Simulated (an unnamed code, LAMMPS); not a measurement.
# Glassy 60SiO2-40Na2O (mol %) (195 atoms): where an added charge goes, part 2 of 4

Aim: add and remove one electron in glassy 60SiO2-40Na2O (mol %) (195 atoms), with atoms held and relaxed, and read trapping energy and localisation.

unnamed code; Kohn-Sham DFT, PBE, PAW (set soft_2), plane waves.

The cell: 39 Si, 52 Na and 104 O. The quench rate of 20 K/ps is many orders above laboratory rates. The network of bonds at the start is that of the classical potential that made the cell. Sampling is at Γ alone, for a cell whose shortest periodic width is 13 Å.

So far. Step 2 (Single point at the start): The r.m.s. force at the start is 1.4 eV/Å. Step 3 (Relaxation): The relaxation converged after 15 steps, 19.3 eV below its start, with a largest force component of 0.021 eV/Å.

## Step 4: Single point at the relaxed geometry

The electronic structure is read at the final geometry, in a run of its own.

input.yaml reads:

```yaml
crystal:
  lattice:
    - [12.9957, 0.0, 0.0]
    - [0.0, 12.9957, 0.0]
    - [0.0, 0.0, 12.9957]
  atoms:
    - { symbol: Si, position: [0.14079, 0.37831, 0.90813] }
    - { symbol: Si, position: [0.78548, 0.71407, 0.14666] }
    - { symbol: Si, position: [0.35364, 0.37021, 0.4475] }
    - { symbol: Si, position: [0.43023, 0.89073, 0.1563] }
    - { symbol: Si, position: [0.58102, 0.25014, 0.02668] }
    - { symbol: Si, position: [0.37534, 0.9493, 0.76974] }
    [... 183 atom lines left out ...]
    - { symbol: O, position: [0.60598, 0.17266, 0.56812] }
    - { symbol: O, position: [0.22992, 0.94915, 0.33813] }
    - { symbol: O, position: [0.93344, 0.44172, 0.11656] }
    - { symbol: O, position: [0.46028, 0.44778, 0.24966] }
    - { symbol: O, position: [0.35162, 0.26041, 0.50508] }
    - { symbol: O, position: [0.27759, 0.4678, 0.47314] }
kpoints:
  mp_grid: { grid: [1, 1, 1] }
hamiltonian:
  xc: pbe
scf:
  occupations: { method: fermi_dirac, width: 0.025 }
output:
  forces: true
  stress: true
  populations: true
  dos:
    method: { smearing: { sigma: 0.15 } }
    de: 0.1
    projected: { site_lists: { Na: [Na], O: [O], Si: [Si] } }
  eigenvalues: true
  write_density: true
  write_potential: true
  volumetric_format: npy
  elf: true
```

Launch:

```console
> dft run input.yaml --threads 8 --pin off --max-ram 15872MiB --backend cpu --events-out ev --progress --plain --runs-dir out
```

Numbers of over 12 decimals in the logs are rounded to 6 here.

What it wrote:

```text
[...]
Crystal: 195 atoms, lattice volume = 2194.821 Å³
Basis set: ecut = 420 eV, 42931 PW (Γ), exchange–correlation on 180×180×180 points (8 copies of the dense FFT grid, shifted against one another)
Bands: 819, of which v1, the nominal top of the filled ones, is band 624 counted from 1 (623 counted from 0)
Symmetry: 1 space group operations
[...]
k-points: 1
[...]
SCF iter   1: F=—  HF=-161286.268648 eV  |F-HF|=—  |Δ(HF+E_count)|=         —  Δρ=2.21e-3  dr2=1.74e-1  ethr=1.77e-3  ⟨swp⟩=6.0  Hψ=3386  notcnv=0  defer=47
[...]
SCF iter  10: F=-161286.201907 eV  HF=-161286.201907 eV  |F-HF|=7.63e-9  |Δ(HF+E_count)|=   2.06e-8  Δρ=5.85e-7  dr2=7.76e-9  ethr=8.01e-12  ⟨swp⟩=15.0  Hψ=5920  notcnv=0
SCF 1 converged in 10 iterations: F = -161286.201907 eV  dr2 = 7.76e-9
[...]
SCF converged after 10 iterations
Free energy (F): -161286.201907 eV
[...]
Internal energy: -161286.201907 eV  (E = F + TS)
E sigma→0 (E₀):  -161286.201907 eV
Fermi energy:    7.410923 eV
[...]
--- Forces (eV/Å), atoms counted from 1 ---
  atom   1  Si    -0.00154759    -0.00221483    -0.00083271
  atom   2  Si    -0.00704167     0.00108344    -0.00192191
  atom   3  Si     0.00272233     0.00823296    -0.00349822
  atom   4  Si    -0.00488023     0.00115512    -0.00502015
  atom   5  Si    -0.00254312     0.00260092    -0.00771683
  atom   6  Si    -0.00362625    -0.00228838     0.00199282
  atom   7  Si     0.00315016    -0.00075082    -0.00048855
  atom   8  Si     0.00083425    -0.00257154    -0.00452416
  atom   9  Si    -0.00743170    -0.00242148     0.01051821
  atom  10  Si     0.00235404     0.00132334     0.00067901
  atom  11  Si    -0.00788706     0.00188786     0.00241497
  atom  12  Si    -0.00519274     0.00130195    -0.00221287
  atom  13  Si    -0.00911899    -0.00084711    -0.00575610
  atom  14  Si    -0.00454565     0.00083486     0.00081286
[...]
atom 194  O      0.00095053    -0.00403639     0.00125560
  atom 195  O      0.00416057    -0.00247646    -0.00381746
  max |Σ_I F_I| component: 8.45e-5 eV/Å
--- Stress (GPa, compression-positive) ---
        9.307672       0.496121      -1.259256
        0.496121       7.410587      -0.335386
       -1.259255      -0.335384       8.681158
  P = ⅓ Tr σ = 8.4665 GPa (84.665 kbar)
--- Band table (eV) ---
[...]
--- Löwdin populations: 195 sites ---
  site symbol       q [e]
     0     Si      2.2996
     1     Si      2.3590
     2     Si      2.4289
[...]
194      O      6.8131
  spilling = 0.008640 (of n_electrons = 1248.000000)
```

Run time: 54 s. Hardware: 8 threads of Arm Neoverse V2, shared host; peak memory 4.1 GiB.

Read from the output:

| Item | Value |
| --- | --- |
| free energy | -161286.2019 eV |
| free energy per atom | -827.1087 eV/atom |
| SCF cycles | 10 |
| pressure | 8.466 GPa |
| r.m.s. force component | 0.00376 eV/Å |
| longest force | 0.02309 eV/Å |
| Fermi energy | 7.411 eV |
| gap (highest filled to lowest empty level) | 3.408 eV |
| spilling of the projection | 0.00864 |

Löwdin charges by element and coordination (they lack the spilled electrons, 0.055 e an atom on average):

```csv
element,coordination,atoms,mean charge (e),spread,least,most
Na,all,52,0.787,0.0091,0.766,0.807
Na,4,14,0.785,0.011,0.773,0.807
Na,5,29,0.786,0.0084,0.766,0.801
Na,6,6,0.790,0.005,0.781,0.797
Na,7,3,0.794,0.0064,0.785,0.799
O,all,104,-0.898,0.0902,-1.05,-0.774
O,2,8,-0.789,0.0087,-0.801,-0.774
O,3,27,-0.824,0.0439,-0.957,-0.784
O,4,32,-0.876,0.0722,-0.998,-0.804
O,5,32,-0.993,0.0143,-1.02,-0.962
O,6,5,-1.01,0.0269,-1.05,-0.971
Si,all,39,1.62,0.0599,1.50,1.73
Si,4,38,1.62,0.0601,1.50,1.73
Si,5,1,1.57,0,1.57,1.57
```

States in the cell by windows of 1 eV, zero at the Fermi level; the larger projections on atomic orbitals stand beside the total:

```csv
from (eV),to (eV),total,O p,Si p,Na s
-14,-13,0.0,0.0,0.0,0.0
-13,-12,2.8,1.8,0.1,0.0
-12,-11,14.7,9.7,1.0,0.0
-11,-10,19.1,13.0,1.8,0.0
-10,-9,28.2,20.1,4.0,0.0
-9,-8,35.2,26.5,6.4,0.1
-8,-7,31.3,24.2,4.0,0.4
-7,-6,87.4,70.8,7.7,1.6
-6,-5,101.8,88.3,5.6,2.2
-5,-4,109.9,100.8,3.1,1.9
-4,-3,121.4,114.3,2.5,1.2
-3,-2,69.2,66.5,0.8,0.4
-2,-1,3.2,3.1,0.0,0.0
-1,1,0.0,0.0,0.0,0.0
1,2,2.0,0.0,0.0,1.1
2,3,3.7,0.4,0.2,1.9
3,4,17.4,2.2,1.4,7.7
4,5,33.8,4.1,6.8,10.3
```

Between -26 and -14 eV lie 520 more states.

The stored curve holds about 1144 of the 1248 electrons; the rest, give or take the few that broadening carries across the Fermi level, lie in deeper levels below its range.

The levels nearest the highest filled one (over half full), pooled over k-points and spins:

```csv
level less the highest filled one (eV),occupation
-0.546,2
-0.482,2
-0.443,2
-0.438,2
-0.271,2
0,2
3.41,0
4.66,0
4.71,0
4.79,0
4.85,0
4.95,0
```

ELF in the ac plane at fractional y = 0.222, with atoms of Si and Na and O within 0.2 Å of it. It is the smooth field of the valence electrons, not physical close to the nuclei.

Ten even steps from '0' (0.00) to '9' (0.84), each cell a mean:
```
1001222233210000012332135898512688741
3210001233200121000111101232001356522
3210000022101465200000000000001233111
2211001000001454100000246530026888631
1110011100000000232002699984039967973
0000110000000036887314885796128988962
0026887410000158999734898995003797410
2059889830010026898632345521332010135
2059769830121001343224542005556300145
0047888620001210000258987205656200001
0001111000268986200379998500221000000
0001101331289998201125776200123310000
3101103663169995046630111002689874101
5640001341025541165561000004897797126
4650000000000000034420120003798896136
4310002454311125531002430000267652003
0000014777521379996101211454101100000
0110003566411389997200004666201100000
2100000122333246752000001453036762012
6301220014799621100244200000158883036
3137875227989951002566410111125652013
0499788527999840001244224787522210000
1699789422343210012321169878941233200
0258886211111000124542169868832578630
```
Columns run along a (13.0 Å), rows up along c (13.0 Å). Atoms in or near the plane, at fractional coordinates: Si at (0.96, 0.88), Si at (0.23, 0.04), Si at (0.32, 0.26), Na at (0.50, 0.44), Na at (0.78, 0.62), Na at (0.01, 0.40), O at (0.13, 0.65), O at (0.88, 0.79), O at (0.11, 0.08), O at (0.71, 0.03), O at (0.66, 0.76).

Valence density in the ac plane at fractional y = 0.222, with atoms of Si and Na and O within 0.2 Å of it. It is the smooth field of the valence electrons, not physical close to the nuclei.

Values in units of 1e0 e/Å³, 13 rows by 16 columns, each cell a mean:
```
0.1 0.1 0.1 0.3 0.2 0.1 0.1 0.1 0.2 0.2 0.2 0.5 0.1 0.2 0.6 0.3
0.3 0.1 0.1 0.1 0.1 0.3 1.1 0.1 0.0 0.0 0.1 0.0 0.0 0.2 0.5 0.2
0.1 0.1 0.1 0.1 0.0 0.0 0.1 0.2 0.1 0.3 2.4 1.0 0.1 2.4 3.8 0.4
0.1 0.3 0.6 0.1 0.0 0.0 0.3 1.3 0.5 0.6 3.0 1.2 0.1 0.6 0.8 0.2
0.3 1.9 4.1 0.4 0.1 0.1 0.1 0.3 0.2 0.3 0.3 0.4 7.5 1.3 0.1 0.9
0.0 0.2 0.4 0.1 0.1 0.5 0.2 0.0 0.2 1.0 0.6 0.2 2.7 0.4 0.0 0.0
0.1 0.1 0.2 2.0 0.4 1.7 0.8 0.7 1.5 0.2 0.1 0.0 0.2 0.5 0.1 0.1
9.1 0.2 0.1 0.5 0.1 0.2 0.1 2.8 6.1 0.1 0.0 0.1 1.2 4.0 0.6 2.4
1.1 0.1 0.0 0.3 0.3 0.2 0.4 0.5 0.1 0.1 0.1 0.3 0.2 0.4 0.1 0.3
0.1 0.0 0.0 0.3 0.4 0.2 1.2 1.2 0.1 0.1 0.7 4.9 0.3 0.1 0.0 0.1
1.0 0.1 0.1 0.1 0.8 1.0 0.2 0.1 0.1 0.1 0.1 0.1 0.2 0.4 0.1 0.8
0.2 2.4 1.9 0.4 1.4 1.3 0.1 0.0 0.2 0.3 0.3 0.6 0.2 0.2 0.1 0.1
0.1 1.7 1.5 0.2 0.3 0.1 0.0 0.1 0.3 0.3 1.4 4.7 0.9 0.2 0.3 0.1
```
Columns run along a (13.0 Å), rows up along c (13.0 Å). Atoms in or near the plane, at fractional coordinates: Si at (0.96, 0.88), Si at (0.23, 0.04), Si at (0.32, 0.26), Na at (0.50, 0.44), Na at (0.78, 0.62), Na at (0.01, 0.40), O at (0.13, 0.65), O at (0.88, 0.79), O at (0.11, 0.08), O at (0.71, 0.03), O at (0.66, 0.76).

The highest filled and lowest empty levels differ by 3.41 eV (at Γ alone); a semilocal functional tends to put such gaps too low. In a disordered cell it changes from sample to sample, and tail or defect levels can set it. Mean Löwdin charges: Na +0.79, O -0.90, Si +1.62 e (they miss 0.86 % of the electrons, so they add up to more than the cell's charge). The largest share in the top eV of filled states is O p (98 % of the projected weight), and in the lowest eV of empty states Na s (57 % of the projected weight).

## Step 5: An extra electron, atoms held

The electron count changes by one with the atoms held: a vertical process, on a uniform background, with spin and a narrow Fermi–Dirac smearing. Its energy against the neutral cell hangs on the program's zero of potential.

input.yaml reads:

```yaml
crystal:
  lattice:
    - [12.9957, 0.0, 0.0]
    - [0.0, 12.9957, 0.0]
    - [0.0, 0.0, 12.9957]
  atoms:
    [... the 195 atom lines of step 4 ...]
total_charge: -1
kpoints:
  mp_grid: { grid: [1, 1, 1] }
hamiltonian:
  xc: pbe
scf:
  occupations: { method: fermi_dirac, width: 0.01 }
  lower_state_search: "off"
output:
  forces: true
  stress: true
  populations: true
  dos:
    method: { smearing: { sigma: 0.15 } }
    de: 0.1
    projected: { site_lists: { Na: [Na], O: [O], Si: [Si] } }
  eigenvalues: true
  write_density: true
  write_potential: true
  volumetric_format: npy
magnetization:
  spin_polarized: true
  initial_magnetization: 1
```

What it wrote:

```text
[...]
Crystal: 195 atoms, lattice volume = 2194.821 Å³
Basis set: ecut = 420 eV, 42931 PW (Γ), exchange–correlation on 180×180×180 points (8 copies of the dense FFT grid, shifted against one another)
Bands: 820, of which v1, the nominal top of the filled ones, is band 625 counted from 1 (624 counted from 0)
Symmetry: 1 space group operations
[...]
k-points: 1
[...]
Starting moments: Σ|m| = 1 μB on 195 of 195 sites
[...]
SCF iter   1: F=—  HF=-161372.947408 eV  |F-HF|=—  |Δ(HF+E_count)|=         —  Δρ=4.99e-2 (↑4.93e-2 ↓4.99e-2)  dr2=2.54e2  dr2_m=6.11e-3  M=1.000 μB ∫|m|=1.004 μB  β_m=1.00  ethr=3.10e-3  ⟨swp⟩=7.0  Hψ=6644  notcnv=0  defer=48
[...]
spin=Collinear: Resta preconditioning applied to the charge; magnetization (m = ρ↑ − ρ↓) channel mixes plain (no charge-response kernel on spin).
SCF iter   2: F=—  HF=-161315.160714 eV  |F-HF|=—  |Δ(HF+E_count)|=         —  Δρ=3.04e-2 (↑3.03e-2 ↓3.04e-2)  dr2=1.06e2  dr2_m=4.06e-4  M=0.881 μB ∫|m|=0.924 μB  β_m=0.30  ethr=3.10e-3  ⟨swp⟩=2.0  Hψ=3046  notcnv=0  defer=376
[...]
SCF iter   9: F=—  HF=-161277.107287 eV  |F-HF|=—  |Δ(HF+E_count)|=   2.95e-3  Δρ=1.64e-4 (↑1.64e-4 ↓1.25e-4)  dr2=1.08e-3  dr2_m=1.24e-4  M=0.357 μB ∫|m|=0.380 μB  β_m=0.30  ethr=2.72e-7  ⟨swp⟩=2.0  Hψ=2526  notcnv=0  defer=377
[...]
spin-set hold released at iteration 9 (site moments contracting): the magnetisation degrees of freedom join the quasi-Newton model from the next iteration; the mixer history was flushed
SCF iter  10: F=—  HF=-161277.107762 eV  |F-HF|=—  |Δ(HF+E_count)|=   4.75e-4  Δρ=1.25e-4 (↑1.25e-4 ↓9.52e-5)  dr2=6.39e-4  dr2_m=8.29e-5  M=0.329 μB ∫|m|=0.349 μB  β_m=0.65  ethr=8.66e-8  ⟨swp⟩=2.0  Hψ=1265  notcnv=0  defer=377
[...]
SCF iter  18: F=-161277.109769 eV  HF=-161277.109769 eV  |F-HF|=2.76e-9  |Δ(HF+E_count)|=   1.20e-8  Δρ=3.71e-7 (↑3.43e-7 ↓3.71e-7)  dr2=9.39e-9  dr2_m=1.90e-10  M=0.000 μB ∫|m|=0.000 μB  ethr=3.05e-12  ⟨swp⟩=5.0  Hψ=8103  notcnv=0
WARN: the starting moments were not kept: the SCF closed with an absolute magnetisation of 4.3e-4 μB, where they sum to 1 μB in size (195 sites). That is at most 0.1 of that sum. Measured as dr2_m measures the in/out step, that magnetisation stands 4.8e-10 eV from none, [...]
SCF 1 converged in 18 iterations: F = -161277.109769 eV  dr2 = 9.39e-9
[...]
SCF converged after 18 iterations
Magnetization: 0.0004 μB (624.5002 up, 624.4998 down)
Absolute magnetization: 0.0004 μB (∫|ρ↑−ρ↓|, with the PAW one-centre terms)
[...]
Per-site moments (μB) at R_I (Å): [(4.5304046329464515e-7, 0.662973), (3.062091771241678e-7, 0.650469), (3.1559568769922715e-7, 0.663628), (3.540945032967885e-7, 0.654816), (4.19762788768749e-7, 0.650267), [...]
Free energy (F): -161277.109769 eV
[...]
Internal energy: -161277.095906 eV  (E = F + TS)
E sigma→0 (E₀):  -161277.102837 eV
Entropy (-TS):   -0.013863 eV (-0.071 meV/atom)
Fermi energy:    9.097060 eV
[...]
--- Forces (eV/Å), atoms counted from 1 ---
  atom   1  Si     0.03354673    -0.04280654    -0.06374414
  atom   2  Si    -0.03474502     0.01712962    -0.00075547
  atom   3  Si     0.05440810     0.02909402     0.01033876
  atom   4  Si    -0.00336504    -0.02020519    -0.04097558
  atom   5  Si    -0.02155544    -0.02064492    -0.05249705
  atom   6  Si     0.00769329    -0.01364286     0.00070571
  atom   7  Si    -0.02051951     0.03051775     0.02479302
  atom   8  Si    -0.01333568     0.00770176    -0.02695939
  atom   9  Si    -0.00153480     0.04543103    -0.00516185
  atom  10  Si    -0.02341371    -0.03757249     0.04178423
  atom  11  Si    -0.03797741     0.01978084    -0.03492931
  atom  12  Si     0.00182776     0.00518974    -0.03634100
  atom  13  Si    -0.02649586    -0.07819452    -0.02086075
  atom  14  Si    -0.02751693     0.02172529    -0.02106585
[...]
atom 194  O     -0.02059782    -0.03478696     0.00224175
  atom 195  O     -0.02341666     0.00487050    -0.01556667
  max |Σ_I F_I| component: 1.12e-4 eV/Å
--- Stress (GPa, compression-positive) ---
        9.433411       0.491820      -1.228525
        0.491820       7.554589      -0.320397
       -1.228524      -0.320396       8.810021
  P = ⅓ Tr σ = 8.5993 GPa (85.993 kbar)
--- Band table (eV) ---
[...]
--- Löwdin populations: 195 sites ---
  site symbol       q [e]    m [muB]
     0     Si      2.3049     0.0000
     1     Si      2.3629     0.0000
     2     Si      2.4318     0.0000
[...]
194      O      6.8149     0.0000
  spilling = 0.008661 (of n_electrons = 1249.000000)
```

Wall time 2.5 min (8 threads); peak memory 7.6 GiB.

The program notes that starting moments were not kept.

An extra electron, atoms held: the energy stands 9.09 eV above that of the reference. An odd electron should give 1 μB; this run ended with the carrier shared between both spins.

The levels nearest the highest filled one (over half full), pooled over k-points and spins:

```csv
level less the highest filled one (eV),occupation
-3.42,1
-3.42,1
0,0.5
0,0.5
1.26,0
1.26,0
1.30,0
1.30,0
```

## Step 6: An extra electron, atoms relaxed

The atoms now respond to the charge; the energy gained comes from screening by the atoms, from trapping if the charge localises, and from any strain left in the reference.

input.yaml, the sections that differ from step 5:

```yaml
output:
  forces: true
relax:
  f_tol: 0.05
  max_steps: 90
# crystal, total_charge, kpoints, hamiltonian, scf, magnetization: as in step 5
```

What it wrote:

```text
[...]
Crystal: 195 atoms, lattice volume = 2194.821 Å³
Basis set: ecut = 420 eV, 42931 PW (Γ), exchange–correlation on 180×180×180 points (8 copies of the dense FFT grid, shifted against one another)
Bands: 820, of which v1, the nominal top of the filled ones, is band 625 counted from 1 (624 counted from 0)
Symmetry: 1 space group operations
[...]
k-points: 1
[...]
Starting moments: Σ|m| = 1 μB on 195 of 195 sites
[...]
SCF iter   1: F=—  HF=-161372.947405 eV  |F-HF|=—  |Δ(HF+E_count)|=         —  Δρ=4.99e-2 (↑4.93e-2 ↓4.99e-2)  dr2=2.54e2  dr2_m=6.11e-3  M=1.000 μB ∫|m|=1.004 μB  β_m=1.00  ethr=3.10e-3  ⟨swp⟩=7.0  Hψ=6644  notcnv=0  defer=48
[...]
SCF iter  15: F=-161277.109766 eV  HF=-161277.109766 eV  |F-HF|=9.00e-8  |Δ(HF+E_count)|=   1.40e-5  Δρ=5.84e-6 (↑4.40e-6 ↓5.84e-6)  dr2=1.01e-6  dr2_m=1.99e-7  M=0.024 μB ∫|m|=0.026 μB  ethr=6.23e-11  ⟨swp⟩=1.0  Hψ=4786  notcnv=0
[...]
SCF 1 converged in 15 iterations: F = -161277.109766 eV  dr2 = 1.01e-6
[...]
relax step   1: F+E_penalty+E_count = -161277.10976607 eV  Δ(F+E_penalty+E_count) = +0.000e0 eV  max|allowed force component| = 7.820e-2 eV/Å  Δτ_max = 0.0000 Å  (15 SCF iters, dr2 threshold 6.25e-5 eV, accepted)
[...]
Starting moments: Σ|m| = 1 μB on 195 of 195 sites; this step starts from the density that it was given
[...]
SCF iter   1: F=—  HF=-161277.113115 eV  |F-HF|=—  |Δ(HF+E_count)|=         —  Δρ=1.65e-4 (↑1.63e-4 ↓1.65e-4)  dr2=1.35e-3  dr2_m=2.47e-7  M=0.025 μB ∫|m|=0.026 μB  β_m=0.30  ethr=1.07e-7  ⟨swp⟩=3.0  Hψ=5049  notcnv=0  defer=377
[...]
spin=Collinear: Kerker preconditioning applied to the charge; magnetization (m = ρ↑ − ρ↓) channel mixes plain (no charge-response kernel on spin).
SCF iter   2: F=—  HF=-161277.112981 eV  |F-HF|=—  |Δ(HF+E_count)|=   1.35e-4  Δρ=1.22e-4 (↑1.20e-4 ↓1.22e-4)  dr2=8.19e-4  dr2_m=1.89e-7  M=0.023 μB ∫|m|=0.024 μB  β_m=0.65  ethr=1.07e-7  ⟨swp⟩=2.0  Hψ=1265  notcnv=0  defer=377
[...]
SCF iter  12: F=-161277.113586 eV  HF=-161277.113586 eV  |F-HF|=5.88e-8  |Δ(HF+E_count)|=   1.73e-8  Δρ=5.26e-7 (↑5.26e-7 ↓5.26e-7)  dr2=7.08e-8  dr2_m=3.05e-12  M=-0.000 μB ∫|m|=0.000 μB  ethr=8.01e-12  ⟨swp⟩=3.0  Hψ=4134  notcnv=0
the starting moments were not kept: the SCF closed with an absolute magnetisation of 8.8e-5 μB, where they sum to 1 μB in size (195 sites). That is at most 0.1 of that sum. Measured as dr2_m measures the in/out step, that magnetisation stands 1.7e-11 eV from none, at or under the dr2_threshold of 1.0e-7 eV: it is no larger than a step whose dr2_m would equal this threshold.
SCF 2 converged in 12 iterations: F = -161277.113586 eV  dr2 = 7.08e-8
relax step   2: F+E_penalty+E_count = -161277.11358611 eV  Δ(F+E_penalty+E_count) = -3.820e-3 eV  max|allowed force component| = 4.831e-2 eV/Å  Δτ_max = 0.0038 Å  (12 SCF iters, accepted)
SCF converged after 12 iterations
Magnetization: -0.0001 μB (624.5000 up, 624.5000 down)
Absolute magnetization: 0.0001 μB (∫|ρ↑−ρ↓|, with the PAW one-centre terms)
[...]
Per-site moments (μB) at R_I (Å): [(-1.0512433808363212e-7, 0.663099), (-6.991093536665449e-8, 0.650576), (-7.086135612802037e-8, 0.663543), (-8.216727477882178e-8, 0.654879), (-9.828833003183064e-8, 0.650346), [...]
Free energy (F): -161277.113586 eV
[...]
Internal energy: -161277.099723 eV  (E = F + TS)
E sigma→0 (E₀):  -161277.106655 eV
Entropy (-TS):   -0.013863 eV (-0.071 meV/atom)
Fermi energy:    9.092499 eV
[...]
--- Forces (eV/Å), atoms counted from 1 ---
  atom   1  Si     0.01522074    -0.02530962    -0.03962896
  atom   2  Si    -0.02030290     0.01302498     0.00086400
  atom   3  Si     0.03036071     0.01582257     0.00933987
  atom   4  Si     0.00219887    -0.01390190    -0.02049317
  atom   5  Si    -0.01423730    -0.01191768    -0.03346641
  atom   6  Si     0.00630454    -0.01020059     0.00134539
  atom   7  Si    -0.01152295     0.01086714     0.01382833
  atom   8  Si    -0.00781647     0.00289026    -0.01602491
  atom   9  Si    -0.00337966     0.02601558    -0.00090132
  atom  10  Si    -0.01830061    -0.02392581     0.02185369
  atom  11  Si    -0.02392755     0.00818429    -0.01729697
  atom  12  Si    -0.00164284     0.00435153    -0.02401378
  atom  13  Si    -0.02570061    -0.04831158    -0.01414610
  atom  14  Si    -0.01407325     0.01213601    -0.01043173
[...]
atom 194  O     -0.00997274    -0.01759739     0.00161623
  atom 195  O     -0.01045345     0.00167459    -0.01306884
  max |Σ_I F_I| component: 3.61e-4 eV/Å
--- Relaxed structure (2 steps of the walk, 2 accepted, 0 SCFs on fresh bases) ---
  F+E_penalty+E_count = -161277.11358611 eV   max|allowed force component| = 4.831e-2 eV/Å
  atoms:
    - { symbol: Si, position: [0.140761, 0.378301, 0.908017] }
    - { symbol: Si, position: [0.785548, 0.714087, 0.146640] }
    - { symbol: Si, position: [0.353706, 0.370209, 0.447504] }
    - { symbol: Si, position: [0.430154, 0.890658, 0.156265] }
[...]
- { symbol: O, position: [0.277600, 0.467800, 0.473103] }
```

Run time: 2.8 min. Hardware: 8 threads; peak memory 7.4 GiB.

The relaxation converged after 2 steps, 0.00382 eV below its start, with a largest force component of 0.048 eV/Å.

An extra electron, atoms relaxed: the energy stands 9.09 eV above that of the reference. An odd electron should give 1 μB; this run ended with the carrier shared between both spins.

(Continued in part 3 of 4.)

[Logs are printed without paths, hosts, clocks, repeated set-up lines and the standing remarks that a program may print on its own settings, such as how far it seeks lower states.]

[Hosts, paths, dates, database ids (printed as entryN), source tags and the programs' standing remarks are cut or masked in the printed files.]
